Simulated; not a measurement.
# Calculated records

## AlP(110)/C(110) interface (114 atoms): cheaper and dearer calculations compared

The cell holds 114 atoms: 12 Al, 12 P and 90 C. Its edges and angles: a = 10.813 Å, b = 7.646 Å, c = 22.677 Å, α = 90.0°, β = 90.0°, γ = 90.0°. It derives from AlP and C. zinc-blende AlP(110), 3 repeat layers, 4 surface cells, strained -1.03 and -1.03 %; diamond-structure C(110), 5 layers, 9 cells, +1.05 and +1.05 %; outer planes 1.78 A apart, 12 A of vacuum above; not relaxed, displaced by a Gaussian of 0.02 A. Regions: AlP, 24 atoms (12 Al and 12 P); C, 90 atoms (90 C). Vacuum lies along c.

| Quantity | Value |
| --- | --- |
| method | Kohn-Sham DFT, PBE, PAW (set soft_2), plane waves (and 3 further levels or steps) |
| program | unnamed code |
| settings of one run | cutoff 420 eV, 1×2×1 k-mesh, Fermi-Dirac occupations, smearing width 0.05 eV, threads 4, repeats 1×1×1, PAW set soft 2 |
| cost | 6 runs, 14 min in all on 4 threads of Arm Neoverse V2, shared host (the runs of this entry) |
| notes | The program’s warnings: xc potential rough in thin density. At 114 atoms the run with support functions high takes roughly 5.9 times the time of plane waves (whose run also made extra analyses, so the like-for-like ratio is larger), in 24 SCF cycles against 13. 12 levels are partly filled, by over 2 % (on the run’s k-points): at this level the cell shows no clear gap. Levels of broken or missing bonds inside a gap of the host would look the same. The geometry was built by rule, was displaced at random and isn’t relaxed at this level: its force components are 1.6 eV/Å r.m.s. The host structure and its lattice constant were typed by rule, without a check against the phase diagram. Beside vacuum, support functions can miss their usual error bounds without a warning. The main run has no spin polarisation, so any moments at edges, vacancies or dangling bonds can’t form in it. |
| free energy per atom | -333.6191 eV/atom |
| r.m.s. force component | 1.562 eV/Å |
| wall time of the 6 DFT runs | 14 min |

Tightening the reference moves its forces by 0.042 % with a cutoff of 600 eV, within the tolerance. No finished run tests a denser k-mesh on its own, so convergence there is open, and in a cell without a clear gap sampling can be the largest error. Of the other numerical variants, support functions high (0.033 %) stays within 1 % of the reference; basis.ecutwfc = "14.7 Ry", scf.convergence.dr2_threshold = 0.0001 and scf.lower_state_search = "light" (34 %) lies over 1 %. Among the changes of functional, dispersion, potentials or spin set against this reference, functional RPBE moves the forces most, by 50 meV/Å r.m.s. (3.2 %).

[Hosts, paths, dates, database ids (printed as entryN), source tags and the programs' standing remarks are cut or masked in the printed files.]
